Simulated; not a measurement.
Entries from a set of simulations; values are calculated unless marked as measured.

```cif
data_cspbcl3
_symmetry_space_group_name_H-M 'Pm-3m'
_symmetry_Int_Tables_number 221
_cell_length_a 5.7354
_cell_length_b 5.7354
_cell_length_c 5.7354
_cell_angle_alpha 90.000
_cell_angle_beta 90.000
_cell_angle_gamma 90.000
_cell_volume 188.67
loop_
_atom_site_label
_atom_site_type_symbol
_atom_site_symmetry_multiplicity
_atom_site_Wyckoff_symbol
_atom_site_fract_x
_atom_site_fract_y
_atom_site_fract_z
_atom_site_occupancy
Cs1 Cs 1 a 0.00000 0.00000 0.00000 1
Pb1 Pb 1 b 0.50000 0.50000 0.50000 1
Cl1 Cl 3 c 0.50000 0.50000 0.00000 1
_calc_subject 'Lattice dynamics of CsPbCl3 (model cell, started as cubic perovskite with Pb in the octahedra)'
_calc_method 'DFT PBE, scalar-relativistic, plane waves, PAW; PAW set soft_1'
_calc_program 'unnamed code'
_calc_settings_of_one_run 'cutoff 420 eV, 8×8×8 k-mesh, 2×2×2 q-mesh, fixed occupations, PAW set soft 1'
_calc_cost '2 runs, 4.9 min in all on 8 threads of Arm Neoverse V1, shared host (the runs of this entry)'
_calc_notes 'The program’s warnings: vibrations at or below zero. Spin-orbit coupling is left out, which can matter for the heavy elements here. The starting cell was built on a prototype and not taken from a measurement, so the phase need not exist. With the macroscopic field of the longitudinal modes the top of the zone-centre spectrum lies at 215 cm⁻¹, against 111 cm⁻¹ without it. These are harmonic frequencies at zero temperature: anharmonic shifts, linewidths and thermal expansion are left out.'
_calc_space_group_within_0p01_a 'Pm-3m'
_calc_volume_per_atom '37.7 Å³'
_calc_gap_on_the_k_mesh '2.22 eV'
_calc_highest_optical_mode_at_the_zone_centre_no_lo_to_term '111 cm⁻¹'
_calc_top_of_the_zone_centre_spectrum_with_the_field '215 cm⁻¹'
_calc_lowest_optical_zone_centre_mode '-10.1 cm⁻¹'
_calc_mean_high_frequency_dielectric_constant '3.69'
_calc_largest_born_charge_third_of_the_trace '3.86 e'
_calc_lowest_mode_on_the_q_mesh_acoustic_modes_at_gamma_apart '-43.8 cm⁻¹'
_calc_highest_frequency_on_the_path_or_at_a_solved_wavevector '248 cm⁻¹'
_calc_imaginary_modes_on_the_2x2x2_q_mesh 'yes'
```

[Logs are printed without paths, hosts, clocks, repeated set-up lines and the standing remarks that a program may print on its own settings, such as how far it seeks lower states.]

[Hosts, paths, dates, database ids (printed as entryN), source tags and the programs' standing remarks are cut or masked in the printed files.]
